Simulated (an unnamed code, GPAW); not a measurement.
# Ballistic transport through methylbenzenedithiol between two Ag chains, from relaxation to T(E)

Aim: the conductance of methylbenzenedithiol between two Ag chains after relaxation, and whether geometry, basis or functional moves it most.

Program: GPAW 26.7.0 and the unnamed code. Level of theory: unnamed-code plane waves; relaxation of the junction with the lead ends held; PAW set soft_1, in the first sound run; inputs show where later runs differ. Results are calculated unless marked as measured.

**1. The starting structure**

The cell holds 29 atoms: 14 Ag, 2 S, 7 C and 6 H. Cell: a = 16.698 Å, b = 11.497 Å, c = 42.616 Å, α = 90.0°, β = 90.0°, γ = 90.0°. Regions: left lead, 7 atoms (7 Ag); channel, 15 atoms (2 S, 7 C and 6 H); right lead, 7 atoms (7 Ag). Vacuum lies along a and b. The structure is stacked along c, and the current runs across the ab planes.

**2. Relaxation**

Transmission follows bond lengths closely, so the atoms between the held lead ends are relaxed first, from a slightly shaken start that lets symmetry break.

File input.yaml:

```yaml
crystal:
  lattice:
    - [16.6981143596, 0.0, 0.0]
    - [0.0, 11.4970839147, 0.0]
    - [0.0, 0.0, 42.6156577267]
  atoms:
    - { symbol: Ag, position: [0.5, 0.5, 0.0312091863] }
    - { symbol: Ag, position: [0.5, 0.5, 0.0936275588] }
    - { symbol: Ag, position: [0.5, 0.5, 0.1560459313] }
    - { symbol: Ag, position: [0.5, 0.5, 0.2184643039] }
    - { symbol: Ag, position: [0.5, 0.5, 0.2808826764] }
    - { symbol: Ag, position: [0.4992959627, 0.5001302602, 0.3431847606] }
    - { symbol: Ag, position: [0.4996982245, 0.5001633872, 0.4055605284] }
    - { symbol: S, position: [0.6109026184, 0.3824388161, 0.4262261801] }
    - { symbol: C, position: [0.6050802144, 0.3742725642, 0.4668860189] }
    - { symbol: H, position: [0.4739545397, 0.3644612324, 0.4701012438] }
    - { symbol: H, position: [0.7329488083, 0.3736696187, 0.4722266788] }
    - { symbol: C, position: [0.5336996624, 0.3715624064, 0.4835515459] }
    - { symbol: C, position: [0.6788931877, 0.3804334253, 0.4850815704] }
    - { symbol: C, position: [0.5309704566, 0.3579275103, 0.5146113922] }
    - { symbol: C, position: [0.6798986246, 0.3733129887, 0.5181682246] }
    - { symbol: H, position: [0.8052230097, 0.3692393839, 0.5178464821] }
    - { symbol: H, position: [0.4717987199, 0.3579266097, 0.5286240664] }
    - { symbol: C, position: [0.5998620586, 0.3630462989, 0.533876534] }
    - { symbol: C, position: [0.7561798964, 0.3624028964, 0.5348606247] }
    - { symbol: H, position: [0.7559494818, 0.2856748421, 0.5495681965] }
    - { symbol: H, position: [0.7578974927, 0.4387816926, 0.550205897] }
    - { symbol: S, position: [0.5932693501, 0.3552813629, 0.5747765215] }
    - { symbol: Ag, position: [0.5001133426, 0.5028702299, 0.5947032648] }
    - { symbol: Ag, position: [0.4988989813, 0.5042134296, 0.6579482136] }
    - { symbol: Ag, position: [0.5, 0.5, 0.7191173236] }
    - { symbol: Ag, position: [0.5, 0.5, 0.7815356961] }
    - { symbol: Ag, position: [0.5, 0.5, 0.8439540687] }
    - { symbol: Ag, position: [0.5, 0.5, 0.9063724412] }
    - { symbol: Ag, position: [0.5, 0.5, 0.9687908137] }
kpoints:
  mp_grid: { grid: [1, 1, 2] }
hamiltonian:
  xc: pbe
  pseudopotentials: { kind: paw, paw: { folder: soft_1 } }
scf:
  occupations: { method: fermi_dirac, width: 0.1 }
relax:
  f_tol: 0.03
  max_steps: 80
  constraints: [{ sites: [0, 1, 2, 3, 4, 24, 25, 26, 27, 28] }]
```

Launch:

```bash
$ dft run input.yaml --threads 4 --pin off --max-ram 8192MiB --backend cpu --events-out ev --progress --plain --runs-dir out
```

Numbers of over 12 decimals in the logs are rounded to 6 here.

Log:

```text
Engine: dft, aarch64-unknown-linux-gnu
Pseudopotentials: kind: paw
Pseudopotential: Ag, paw, valence charge 19, recommended cutoff 420 eV (normal), soft_1/Ag.paw
Pseudopotential: S, paw, valence charge 6, recommended cutoff 420 eV (normal), soft_1/S.paw
Pseudopotential: C, paw, valence charge 4, recommended cutoff 420 eV (normal), soft_1/C.paw
Pseudopotential: H, paw, valence charge 1, recommended cutoff 420 eV (normal), soft_1/H.paw
Functional definition: PBE
  parameter kappa = 0.804
  parameter beta = 0.066725
  exchange = pbe_x(kappa = kappa, mu = beta*pi^2/3)
  correlation = pbe_c(beta = beta)
Crystal: 29 atoms, lattice volume = 8181.338 Å³
Basis set: ecut = 420 eV, 159875 PW (Γ), exchange–correlation on 240×160×576 points (8 copies of the dense FFT grid, shifted against one another)
Bands: 188, of which v1, the nominal top of the filled ones, is band 156 counted from 1 (155 counted from 0)
Symmetry: 1 space group operations
Space group: P1 (ITA 1), of the structure as read, at distance tolerance 2.0e-4 Å
k-points: 2
Non-local potential: Ag, projectors of the file, l = 0: 3, l = 1: 2, l = 2: 2, l = 3: 1
Non-local potential: S, projectors of the file, l = 0: 2, l = 1: 2, l = 2: 1
Non-local potential: C, projectors of the file, l = 0: 2, l = 1: 2, l = 2: 1
Non-local potential: H, projectors of the file, l = 0: 2, l = 1: 1
PAW form: soft (Blöchl's): semilocal exchange-correlation on the pseudo side does not see the compensation charge
PAW one-centre angular grid: Ag, 590 points (default); XC on 64 Gauss nodes
PAW one-centre angular grid: S, 110 points (default); XC on 64 Gauss nodes
PAW one-centre angular grid: C, 110 points (default); XC on 64 Gauss nodes
PAW one-centre angular grid: H, 110 points (default); XC on 64 Gauss nodes
Initial density: superposition of atomic densities (neutral atoms: chi_scale 0, normalization atom)
Initial wavefunctions: pseudopotential atomic-orbital guess
Functional: x = pbe(κ = 0.804, μ = 0.219515), c = pbe(β = 0.066725)
SCF iter   1: F=—  HF=-109916.048037 eV  |F-HF|=—  |Δ(HF+E_count)|=         —  Δρ=1.73e-2  dr2=5.94e1  ethr=3.10e-3  ⟨swp⟩=16.5  Hψ=3512  notcnv=0  defer=28
preconditioner: auto → LDOS  [metal: Δε(μ)=0.000 eV  Ē_g=6.748 eV  σ=0.100 eV  W_gap=0.00  n_scr=528 (ndim 8)  ℏωp=5.7 eV  f_vac=0.861  D(μ)=13.16/eV (n_scr^D=16)  β→1.0]
SCF iter   2: F=—  HF=-109907.176011 eV  |F-HF|=—  |Δ(HF+E_count)|=    8.87e0  Δρ=1.04e-2  dr2=1.19e1  ethr=3.10e-3  ⟨swp⟩=7.0  Hψ=1188  notcnv=0  defer=29
SCF iter   3: F=—  HF=-109906.406859 eV  |F-HF|=—  |Δ(HF+E_count)|=   7.69e-1  Δρ=6.66e-3  dr2=7.53e0  ethr=3.10e-3  ⟨swp⟩=7.0  Hψ=1207  notcnv=0  defer=34
SCF iter   4: F=—  HF=-109904.962723 eV  |F-HF|=—  |Δ(HF+E_count)|=    1.44e0  Δρ=1.74e-3  dr2=9.41e-1  ethr=2.41e-3  ⟨swp⟩=3.5  Hψ=1067  notcnv=0  defer=38
SCF iter   5: F=—  HF=-109904.883089 eV  |F-HF|=—  |Δ(HF+E_count)|=   7.96e-2  Δρ=5.28e-4  dr2=6.51e-2  ethr=3.02e-4  ⟨swp⟩=4.5  Hψ=840  notcnv=0  defer=30
SCF iter   6: F=—  HF=-109904.880065 eV  |F-HF|=—  |Δ(HF+E_count)|=   3.02e-3  Δρ=1.41e-4  dr2=3.57e-3  ethr=2.09e-5  ⟨swp⟩=2.5  Hψ=892  notcnv=0  defer=30
SCF iter   7: F=—  HF=-109904.881468 eV  |F-HF|=—  |Δ(HF+E_count)|=   1.40e-3  Δρ=6.91e-5  dr2=9.25e-4  ethr=1.15e-6  ⟨swp⟩=2.0  Hψ=943  notcnv=0  defer=30
SCF iter   8: F=—  HF=-109904.881844 eV  |F-HF|=—  |Δ(HF+E_count)|=   3.76e-4  Δρ=3.05e-5  dr2=2.30e-4  ethr=2.96e-7  ⟨swp⟩=2.0  Hψ=868  notcnv=0  defer=30
SCF iter   9: F=—  HF=-109904.881886 eV  |F-HF|=—  |Δ(HF+E_count)|=   4.13e-5  Δρ=1.05e-5  dr2=2.32e-5  ethr=7.39e-8  ⟨swp⟩=2.0  Hψ=880  notcnv=0  defer=30
SCF iter  10: F=-109904.881913 eV  HF=-109904.881909 eV  |F-HF|=3.77e-6  |Δ(HF+E_count)|=   2.35e-5  Δρ=5.28e-6  dr2=4.63e-6  ethr=7.21e-9  ⟨swp⟩=4.5  Hψ=1591  notcnv=0
SCF 1 converged in 10 iterations: F = -109904.881913 eV  dr2 = 4.63e-6
  greatest PAW one-centre occupation: 1.001 electrons in one spin orbital (limit 2), on the Ag atom at site 22 (counted from 0), in its partial waves of l = 0
relax step   1: F+E_penalty+E_count = -109904.88191296 eV  Δ(F+E_penalty+E_count) = +0.000e0 eV  max|allowed force component| = 3.604e0 eV/Å  Δτ_max = 0.0000 Å  (10 SCF iters, dr2 threshold 2.25e-5 eV, accepted)
Initial density: handed on by an earlier stage of this run
Initial wavefunctions: those handed on with the density
iter 1 solved again at ethr=1.62e-4 eV; its pass at ethr=3.10e-3 eV (dr2=5.05e-1 eV) is discarded
SCF iter   1: F=—  HF=-109905.462966 eV  |F-HF|=—  |Δ(HF+E_count)|=         —  Δρ=3.10e-3  dr2=5.14e-1  ethr=1.62e-4  ⟨swp⟩=2.0  Hψ=3069  notcnv=0  defer=30
preconditioner: auto → LDOS  [metal: Δε(μ)=0.116 eV  Ē_g=7.113 eV  σ=0.100 eV  W_gap=0.28  n_scr=528 (ndim 8)  ℏωp=5.8 eV  f_vac=0.872  D(μ)=8.35/eV (n_scr^D=10)  β→1.0]
SCF iter   2: F=—  HF=-109905.399417 eV  |F-HF|=—  |Δ(HF+E_count)|=   6.35e-2  Δρ=1.23e-3  dr2=1.71e-1  ethr=1.62e-4  ⟨swp⟩=3.0  Hψ=1015  notcnv=0  defer=30
SCF iter   3: F=—  HF=-109905.348575 eV  |F-HF|=—  |Δ(HF+E_count)|=   5.08e-2  Δρ=3.22e-4  dr2=1.15e-2  ethr=5.48e-5  ⟨swp⟩=3.0  Hψ=983  notcnv=0  defer=30
SCF iter   4: F=—  HF=-109905.346989 eV  |F-HF|=—  |Δ(HF+E_count)|=   1.59e-3  Δρ=1.13e-4  dr2=1.59e-3  ethr=3.69e-6  ⟨swp⟩=2.0  Hψ=1008  notcnv=0  defer=30
SCF iter   5: F=—  HF=-109905.346863 eV  |F-HF|=—  |Δ(HF+E_count)|=   1.25e-4  Δρ=3.25e-5  dr2=1.07e-4  ethr=5.10e-7  ⟨swp⟩=2.0  Hψ=945  notcnv=0  defer=30
SCF iter   6: F=-109905.346950 eV  HF=-109905.346924 eV  |F-HF|=2.62e-5  |Δ(HF+E_count)|=   6.02e-5  Δρ=1.37e-5  dr2=2.21e-5  ethr=3.21e-8  ⟨swp⟩=3.0  Hψ=2172  notcnv=0
SCF 2 converged in 6 iterations: F = -109905.346950 eV  dr2 = 2.21e-5
relax step   2: F+E_penalty+E_count = -109905.34694982 eV  Δ(F+E_penalty+E_count) = -4.650e-1 eV  max|allowed force component| = 1.303e0 eV/Å  Δτ_max = 0.1994 Å  (6 SCF iters, dr2 threshold 1.00e-4 eV, accepted)
SCF iter   1: F=—  HF=-109905.533020 eV  |F-HF|=—  |Δ(HF+E_count)|=         —  Δρ=2.14e-3  dr2=2.79e-1  ethr=1.00e-3  ⟨swp⟩=6.0  Hψ=2013  notcnv=0  defer=30
preconditioner: auto → LDOS  [metal: Δε(μ)=0.143 eV  Ē_g=7.142 eV  σ=0.100 eV  W_gap=0.34  n_scr=528 (ndim 8)  ℏωp=5.8 eV  f_vac=0.873  D(μ)=8.04/eV (n_scr^D=10)  β→1.0]
SCF iter   2: F=—  HF=-109905.499318 eV  |F-HF|=—  |Δ(HF+E_count)|=   3.37e-2  Δρ=8.83e-4  dr2=9.68e-2  ethr=8.95e-5  ⟨swp⟩=3.0  Hψ=1110  notcnv=0  defer=30
SCF iter   3: F=—  HF=-109905.479669 eV  |F-HF|=—  |Δ(HF+E_count)|=   1.96e-2  Δρ=2.76e-4  dr2=1.17e-2  ethr=3.10e-5  ⟨swp⟩=3.0  Hψ=982  notcnv=0  defer=30
SCF iter   4: F=—  HF=-109905.477670 eV  |F-HF|=—  |Δ(HF+E_count)|=   2.00e-3  Δρ=8.38e-5  dr2=1.41e-3  ethr=3.75e-6  ⟨swp⟩=2.0  Hψ=1037  notcnv=0  defer=30
[...]
relax step  55: F+E_penalty+E_count = -109906.19709456 eV  Δ(F+E_penalty+E_count) = -8.545e-4 eV  max|allowed force component| = 6.312e-2 eV/Å  Δτ_max = 0.1945 Å  (10 SCF iters, dr2 threshold 3.31e-6 eV, accepted)
relax step  56: F+E_penalty+E_count = -109906.19942985 eV  Δ(F+E_penalty+E_count) = -2.335e-3 eV  max|allowed force component| = 3.875e-2 eV/Å  Δτ_max = 0.0378 Å  (7 SCF iters, dr2 threshold 3.02e-6 eV, accepted)
relax step  57: F+E_penalty+E_count = -109906.19993830 eV  Δ(F+E_penalty+E_count) = -5.084e-4 eV  max|allowed force component| = 1.927e-2 eV/Å  Δτ_max = 0.0486 Å  (9 SCF iters, accepted)
relax step  58: F+E_penalty+E_count = -109906.20066618 eV  Δ(F+E_penalty+E_count) = -7.279e-4 eV  max|allowed force component| = 4.141e-2 eV/Å  Δτ_max = 0.1261 Å  (10 SCF iters, accepted)
relax step  59: F+E_penalty+E_count = -109906.20099627 eV  Δ(F+E_penalty+E_count) = -3.301e-4 eV  max|allowed force component| = 5.139e-2 eV/Å  Δτ_max = 0.0353 Å  (9 SCF iters, accepted)
relax step  60: F+E_penalty+E_count = -109906.20131684 eV  Δ(F+E_penalty+E_count) = -3.206e-4 eV  max|allowed force component| = 4.936e-2 eV/Å  Δτ_max = 0.0407 Å  (8 SCF iters, dr2 threshold 2.64e-6 eV, accepted)
relax step  61: F+E_penalty+E_count = -109906.20145628 eV  Δ(F+E_penalty+E_count) = -1.394e-4 eV  max|allowed force component| = 3.230e-2 eV/Å  Δτ_max = 0.0280 Å  (7 SCF iters, dr2 threshold 2.25e-6 eV, accepted)
SCF iter   1: F=—  HF=-109906.202617 eV  |F-HF|=—  |Δ(HF+E_count)|=         —  Δρ=3.59e-4  dr2=5.48e-3  ethr=3.04e-5  ⟨swp⟩=3.0  Hψ=1416  notcnv=0  defer=21
preconditioner: auto → LDOS  [metal: Δε(μ)=0.079 eV  Ē_g=7.090 eV  σ=0.100 eV  W_gap=0.19  n_scr=528 (ndim 8)  ℏωp=5.8 eV  f_vac=0.873  D(μ)=10.31/eV (n_scr^D=12)  β→1.0]
SCF iter   2: F=—  HF=-109906.202023 eV  |F-HF|=—  |Δ(HF+E_count)|=   5.93e-4  Δρ=1.33e-4  dr2=2.22e-3  ethr=1.76e-6  ⟨swp⟩=3.0  Hψ=1057  notcnv=0  defer=22
SCF iter   3: F=—  HF=-109906.201423 eV  |F-HF|=—  |Δ(HF+E_count)|=   6.01e-4  Δρ=3.93e-5  dr2=1.92e-4  ethr=7.11e-7  ⟨swp⟩=2.0  Hψ=970  notcnv=0  defer=22
SCF iter   4: F=—  HF=-109906.201406 eV  |F-HF|=—  |Δ(HF+E_count)|=   1.64e-5  Δρ=1.13e-5  dr2=1.51e-5  ethr=6.16e-8  ⟨swp⟩=3.0  Hψ=974  notcnv=0  defer=22
SCF iter   5: F=—  HF=-109906.201602 eV  |F-HF|=—  |Δ(HF+E_count)|=   1.96e-4  Δρ=6.24e-6  dr2=4.91e-6  ethr=4.84e-9  ⟨swp⟩=2.0  Hψ=1004  notcnv=0  defer=22
SCF iter   6: F=—  HF=-109906.201606 eV  |F-HF|=—  |Δ(HF+E_count)|=   3.82e-6  Δρ=4.06e-6  dr2=2.33e-6  ethr=1.57e-9  ⟨swp⟩=2.0  Hψ=989  notcnv=0  defer=22
SCF iter   7: F=—  HF=-109906.201608 eV  |F-HF|=—  |Δ(HF+E_count)|=   2.63e-6  Δρ=1.95e-6  dr2=7.65e-7  ethr=7.47e-10  ⟨swp⟩=2.0  Hψ=934  notcnv=0  defer=22
SCF iter   8: F=—  HF=-109906.201609 eV  |F-HF|=—  |Δ(HF+E_count)|=   1.14e-6  Δρ=7.70e-7  dr2=1.46e-7  ethr=2.45e-10  ⟨swp⟩=2.0  Hψ=881  notcnv=0  defer=22
SCF iter   9: F=-109906.201610 eV  HF=-109906.201610 eV  |F-HF|=7.35e-8  |Δ(HF+E_count)|=   2.36e-7  Δρ=4.44e-7  dr2=3.76e-8  ethr=3.21e-11  ⟨swp⟩=5.0  Hψ=1582  notcnv=0
SCF 62 converged in 9 iterations: F = -109906.201610 eV  dr2 = 3.76e-8
relax step  62: F+E_penalty+E_count = -109906.20160963 eV  Δ(F+E_penalty+E_count) = -1.534e-4 eV  max|allowed force component| = 1.335e-2 eV/Å  Δτ_max = 0.0493 Å  (9 SCF iters, accepted)
SCF converged after 9 iterations
Free energy (F): -109906.201610 eV
Harris-Foulkes:  -109906.201610 eV  (|F-HF|=7.35e-8)
Internal energy: -109905.892858 eV  (E = F + TS)
E sigma→0 (E₀):  -109906.047234 eV
Entropy (-TS):   -0.308752 eV (-10.647 meV/atom)
Fermi energy:    -4.154044 eV
--- Per-component energies (eV) ---
  E_band       = -9124.319421
  E_kinetic    = 7473.734183
  E_local      = -129993.326397  (includes V_loc(G=0)·N_el)
  E_nonlocal   = 701.606687
  E_hartree    = 61630.381232
  E_xc         = -2754.052704
  E_vxc        = -3409.601080  (∫ρ·V_xc dr)
  E_paw        = -57339.062482  (= ΣΔE_a)
  E_vpaw       = -7157.480221  (= ΣTr[D̂ρ^β])
  E_aug_tail   = -0.001062  (compensation charges beyond the density's cutoff)
  E_ewald      = 10374.827685
  E_smearing   = -0.308752  (= −TS)
  E_closure    = -0.000000  (closes the sum)
  Σ components = -109906.201610   (vs F -109906.201610, Δ=0.00e0)
--- Forces (eV/Å), atoms counted from 1 ---
  atom   1  Ag    -0.00047368     0.00000219    -0.00693699
  atom   2  Ag     0.00027083    -0.00000923     0.00434418
  atom   3  Ag     0.01301225     0.00020182     0.00412111
  atom   4  Ag    -0.03131244    -0.00060671    -0.00241706
  atom   5  Ag     0.02202631     0.00281296     0.21269185
  atom   6  Ag     0.00020613     0.00018303     0.00019973
  atom   7  Ag    -0.00068370    -0.00078881    -0.00007370
  atom   8  S      0.00015433    -0.00174031    -0.00054238
  atom   9  C     -0.00360130     0.00376829     0.00492736
  atom  10  H      0.00013514    -0.00051703     0.00091880
  atom  11  H     -0.00219557    -0.00018386    -0.00020259
  atom  12  C      0.00067242    -0.00108374    -0.00313814
  atom  13  C     -0.00233121    -0.00215002     0.00149498
  atom  14  C      0.00199998     0.00003665    -0.00154143
  atom  15  C      0.00916426    -0.00068918    -0.00365151
  atom  16  H     -0.00215470    -0.00022946     0.00145815
  atom  17  H      0.00240392     0.00018027    -0.00020156
  atom  18  C     -0.01047604    -0.00042768     0.01334859
  atom  19  C     -0.00412364     0.00021434     0.00351840
  atom  20  H      0.00194480     0.00489136    -0.00263551
  atom  21  H      0.00097167    -0.00325643    -0.00328913
  atom  22  S      0.00723445     0.00105653    -0.00658894
  atom  23  Ag     0.00004282     0.00047379    -0.00036338
  atom  24  Ag    -0.00364836    -0.00150969     0.00052672
  atom  25  Ag    -0.01322376    -0.01853107    -0.20862611
  atom  26  Ag     0.02015821     0.02683334    -0.01032836
  atom  27  Ag    -0.00612774    -0.00886741     0.00234648
  atom  28  Ag    -0.00027019    -0.00036628    -0.00722119
  atom  29  Ag     0.00022187     0.00031708     0.00784362
  max |Σ_I F_I| component: 1.80e-5 eV/Å
--- Relaxed structure (62 steps of the walk, 61 accepted, 0 SCFs on fresh bases) ---
  F+E_penalty+E_count = -109906.20160963 eV   max|allowed force component| = 1.335e-2 eV/Å
  atoms:
    - { symbol: Ag, position: [0.5, 0.5, 0.031209] }
    - { symbol: Ag, position: [0.5, 0.5, 0.0936275588] }
    - { symbol: Ag, position: [0.5, 0.5, 0.1560459313] }
    - { symbol: Ag, position: [0.5, 0.5, 0.2184643039] }
    - { symbol: Ag, position: [0.5, 0.5, 0.2808826764] }
    - { symbol: Ag, position: [0.413877, 0.497308, 0.333486] }
    - { symbol: Ag, position: [0.508887, 0.501535, 0.383759] }
    - { symbol: S, position: [0.593066, 0.497165, 0.429224] }
    - { symbol: C, position: [0.544104, 0.494367, 0.464960] }
    - { symbol: H, position: [0.421340, 0.512702, 0.448810] }
    - { symbol: H, position: [0.656972, 0.475593, 0.489180] }
    - { symbol: C, position: [0.460076, 0.503141, 0.469247] }
    - { symbol: C, position: [0.592293, 0.482659, 0.492305] }
    - { symbol: C, position: [0.427817, 0.499985, 0.498992] }
    - { symbol: C, position: [0.561114, 0.478349, 0.522478] }
    - { symbol: H, position: [0.679068, 0.458407, 0.542015] }
    - { symbol: H, position: [0.363190, 0.507138, 0.502113] }
    - { symbol: C, position: [0.476090, 0.486876, 0.526404] }
    - { symbol: C, position: [0.616606, 0.463420, 0.549833] }
    - { symbol: H, position: [0.602466, 0.383872, 0.563065] }
    - { symbol: H, position: [0.611379, 0.536494, 0.566467] }
    - { symbol: S, position: [0.423569, 0.477974, 0.561381] }
    - { symbol: Ag, position: [0.491848, 0.506125, 0.610307] }
    - { symbol: Ag, position: [0.544969, 0.594096, 0.664477] }
    - { symbol: Ag, position: [0.5, 0.5, 0.7191173236] }
    - { symbol: Ag, position: [0.5, 0.5, 0.7815356961] }
    - { symbol: Ag, position: [0.5, 0.5, 0.8439540687] }
    - { symbol: Ag, position: [0.5, 0.5, 0.9063724412] }
    - { symbol: Ag, position: [0.5, 0.5, 0.968791] }
```

Run time: 67 min. Hardware: 4 threads of Arm Neoverse V1, shared host; peak memory 7.2 GiB.

Step by step (22 of 62):

| step | energy less that of the first step (eV) | largest force component (eV/Å) |
| --- | --- | --- |
| 1 | 0.0000 | 3.6045 |
| 4 | -0.6799 | 0.2278 |
| 7 | -0.8579 | 0.1624 |
| 10 | -0.9963 | 0.0694 |
| 13 | -1.0130 | 0.0359 |
| 16 | -1.0416 | 0.0609 |
| 18 | -1.0589 | 0.1005 |
| 21 | -1.0821 | 0.1117 |
| 24 | -1.0948 | 0.0581 |
| 27 | -1.1004 | 0.0506 |
| 30 | -1.1039 | 0.0417 |
| 33 | -1.1056 | 0.0272 |
| 36 | -1.1084 | 0.0468 |
| 39 | -1.1133 | 0.0737 |
| 42 | -1.1545 | 0.2399 |
| 45 | -1.2157 | 0.1932 |
| 47 | -1.2508 | 0.1001 |
| 50 | -1.2874 | 0.1330 |
| 53 | -1.3112 | 0.0760 |
| 56 | -1.3175 | 0.0387 |
| 59 | -1.3191 | 0.0514 |
| 62 | -1.3197 | 0.0133 |

Relaxation step 11 was tried and not accepted.

The atoms that moved most (Å):

| atom | dx | dy | dz | length |
| --- | --- | --- | --- | --- |
| S22 | -2.834 | 1.411 | -0.571 | 3.216 |
| H20 | -2.563 | 1.129 | 0.575 | 2.859 |
| H21 | -2.447 | 1.123 | 0.693 | 2.780 |
| H17 | -1.814 | 1.715 | -1.130 | 2.740 |
| C19 | -2.331 | 1.161 | 0.638 | 2.681 |
| H16 | -2.107 | 1.025 | 1.030 | 2.559 |
| C18 | -2.067 | 1.424 | -0.318 | 2.530 |
| C14 | -1.722 | 1.633 | -0.666 | 2.465 |

This step gave:

```yaml
free_energy: -109906.2016 eV
smearing_term_ts: 0.3088 eV
symmetry_operations: 1
```

The relaxation lowered the energy of the cell by 1.32 eV.

[end of part 1 of 4]

[Logs are printed without paths, hosts, clocks, repeated set-up lines and the standing remarks that a program may print on its own settings, such as how far it seeks lower states.]

[Hosts, paths, dates, database ids (printed as entryN), source tags and the programs' standing remarks are cut or masked in the printed files.]
